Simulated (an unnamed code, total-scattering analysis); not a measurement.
## zinc-blende SiC: Uiso of C against temperature

Simulated by ab initio molecular dynamics with the unnamed code (PBEsol, plane waves, PAW set soft_1, Langevin thermostat, no spin, fixed volume); 64 atoms, 2x2x2 cells of the structure type at a set edge of 4.37 A, fixed, all runs from the same start, mean pressure -0.6 GPa in the coldest, classical nuclei. Uiso is the variance of an atom's position about its mean, per direction. The PAW data were made for PBE and serve here under another functional, an error of its own that isn't tested here. Other members of the planned series didn't finish.

| mean T (K) | Uiso of C (Å²) |
| --- | --- |
| 304 | 0.00179 |
| 815 | 0.00493 |
| 1292 | ? |
| 1780 | 0.01144 |

**Task.** Fit U/T against T with a straight line, read an effective Debye temperature from it, and predict the withheld row.

U/T in 10⁻⁵ Å²/K: 0.589 at 304 K, 0.605 at 815 K, 0.643 at 1780 K. The means are 966.33 K and 0.612; Σ(x − x̄)(y − ȳ) = 41.517 and Σ(x − x̄)² = 1.1236e+06, so the slope is 3.695e-05 per K and the intercept 0.577.

The intercept is the harmonic part: U = 3ħ²T/(M k θ²) with 3ħ²/(k u Å²) = 145.5 K and M = 12.01 u gives θ = √(145.5/(12.01 × 0.577×10⁻⁵)) = 1450 K, an effective value for this element. The slope is the anharmonic part: by 1780 K it adds 11 % to U.

At 1292 K, U = 1292 × (0.577 + 0.048)×10⁻⁵ = 0.00807 Å²; the run gave 0.00803, a miss of +0.5 %. Each U comes from one short run, so slope and intercept carry its noise.

Wall times in the study that this comes from, which may hold more runs than are used here (unnamed code, dynamics of 2500 steps, PBEsol, SiC, 64 atoms, k-mesh 1×1×1, cutoff 420 eV), on shared hosts:

| hardware | runs | wall time |
| --- | --- | --- |
| 4 threads of Arm Neoverse V1 | 2 | 80 to 84 min each |
| 4 threads of Arm Neoverse V2 | 1 | 72 min |
| 4 threads of Intel Xeon 6975P-C (Granite Rapids) | 1 | 44 min |
